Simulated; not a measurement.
Records of electronic-structure calculations.

```json
{"subject": "Lattice dynamics of SiGe (model cell, started as NiAs type)", "lattice_ang": [[3.5609, 0.0, 0.0], [-1.7805, 3.0839, 0.0], [0.0, 0.0, 6.4075]], "atoms": [["Ge", 0.0, 1.0, 1.0], ["Ge", 0.0, 1.0, 0.5], ["Si", 0.3333, 0.6667, 0.25], ["Si", 0.6667, 0.3333, 0.75]], "method": "DFT PBEsol, scalar-relativistic, plane waves, PAW", "program": "unnamed code", "settings_of_one_run": "cutoff 420 eV, 12×12×6 k-mesh, 3×3×1 q-mesh, Methfessel-Paxton occupations, smearing width 0.15 eV", "cost": "5 runs, 5 min in all on 4 threads of Arm Neoverse V2, shared host (the runs of this entry)", "notes": "The structure was built from a prototype and need not be the compound’s stable phase. The q mesh is too sparse to interpolate, so only the solved wavevectors are given. With no gap, or one that is small against the smearing, the frequencies hang on the k mesh and the smearing, most of all near Kohn anomalies. The starting cell was built on a prototype and not taken from a measurement, so the phase need not exist. These are harmonic frequencies at zero temperature: anharmonic shifts, linewidths and thermal expansion are left out.", "results": {"space_group_after_relaxation_within_0p01_a": "P6_3/mmc", "volume_per_atom": "17.6 Å³", "electronic_character": "no gap on this mesh", "highest_optical_mode_at_the_zone_centre_no_lo_to_term": "229 cm⁻¹", "lowest_optical_zone_centre_mode": "79.8 cm⁻¹", "lowest_mode_on_the_q_mesh_acoustic_modes_at_gamma_apart": "44.1 cm⁻¹", "imaginary_modes_on_the_3x3x1_q_mesh": "none"}}
```

[Logs are printed without paths, hosts, clocks, repeated set-up lines and the standing remarks that a program may print on its own settings, such as how far it seeks lower states.]

[Hosts, paths, dates, database ids (printed as entryN), source tags and the programs' standing remarks are cut or masked in the printed files.]
